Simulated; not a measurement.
Computed results, one entry a study.

```cif
data_fe17pt13
_symmetry_space_group_name_H-M 'P 1'
_symmetry_Int_Tables_number 1
_cell_length_a 2.8665
_cell_length_b 2.8665
_cell_length_c 62.9549
_cell_angle_alpha 90.000
_cell_angle_beta 90.000
_cell_angle_gamma 90.000
_cell_volume 517.29
loop_
_atom_site_label
_atom_site_type_symbol
_atom_site_fract_x
_atom_site_fract_y
_atom_site_fract_z
_atom_site_occupancy
Fe1 Fe 0.00000 0.00000 0.11119 1
Fe2 Fe 0.50000 0.50000 0.13396 1
Fe3 Fe 0.00000 0.00000 0.15672 1
Fe4 Fe 0.50000 0.50000 0.17949 1
Fe5 Fe 0.00000 0.00000 0.20226 1
Fe6 Fe 0.50000 0.50000 0.22502 1
Fe7 Fe 0.00000 0.00000 0.24779 1
Fe8 Fe 0.50000 0.50000 0.27055 1
Fe9 Fe 0.00000 0.00000 0.29332 1
Fe10 Fe 0.50000 0.50000 0.31609 1
Fe11 Fe 0.00000 0.00000 0.33885 1
Fe12 Fe 0.50000 0.50000 0.36162 1
Fe13 Fe 0.00000 0.00000 0.38439 1
Fe14 Fe 0.50000 0.50000 0.40715 1
Fe15 Fe 0.00000 0.00000 0.42992 1
Fe16 Fe 0.50000 0.50000 0.45269 1
Fe17 Fe 0.00000 0.00000 0.47545 1
Pt18 Pt 0.00000 0.00000 0.53899 1
Pt19 Pt 0.50000 0.50000 0.56814 1
Pt20 Pt 0.00000 0.00000 0.59729 1
Pt21 Pt 0.50000 0.50000 0.62644 1
Pt22 Pt 0.00000 0.00000 0.65560 1
Pt23 Pt 0.50000 0.50000 0.68475 1
Pt24 Pt 0.00000 0.00000 0.71390 1
Pt25 Pt 0.50000 0.50000 0.74305 1
Pt26 Pt 0.00000 0.00000 0.77220 1
Pt27 Pt 0.50000 0.50000 0.80135 1
Pt28 Pt 0.00000 0.00000 0.83051 1
Pt29 Pt 0.50000 0.50000 0.85966 1
Pt30 Pt 0.00000 0.00000 0.88881 1
_calc_subject 'Fe(100) / 4.0 Å vacuum / Pt(100) under bias'
_calc_method 'plane-wave DFT, PBE, PAW files, collinear spin; density and current solved under bias between two reservoirs (Landauer), atoms on ideal sites; PAW set soft_1 (and 1 further level or step)'
_calc_program 'unnamed code'
_calc_settings_of_one_run 'cutoff 420 eV, 7×7×1 k-mesh, Fermi-Dirac occupations, smearing width 0.1 eV, left face Fe(100), right face Pt(100), gap 4 A, plane to plane, PAW set soft 1, starting moments on Fe, summing to 51 μB'
_calc_cost '1 run, 2 h in all on 4 threads of Arm Neoverse V1, shared host (the runs of this entry)'
_calc_notes 'The run is spin-polarised, with a total moment of 40.27 μB a cell (absolute 42.31). The program’s warnings: xc potential rough in thin density. On every other k-point the current differs by up to 9.4 % (at -0.8 V), a sign, though no proof, that the mesh serves. Spin-orbit coupling is left out, which matters for Pt. One magnetic start was tried, and the two spins conduct in parallel without mixing.'
_calc_conductance_at_0_v '1.5e14 S/m²'
_calc_current_density_at_minus_1p6_v '-3.48e14 A/m²'
_calc_current_density_at_minus_0p8_v '-1.39e14 A/m²'
_calc_current_density_at_0p8_v '1.31e14 A/m²'
_calc_current_density_at_1p6_v '2.35e14 A/m²'
_calc_voltage_drop_at_1p6_v '1.47 V'
```

[Logs are printed without paths, hosts, clocks, repeated set-up lines and the standing remarks that a program may print on its own settings, such as how far it seeks lower states.]

[Hosts, paths, dates, database ids (printed as entryN), source tags and the programs' standing remarks are cut or masked in the printed files.]
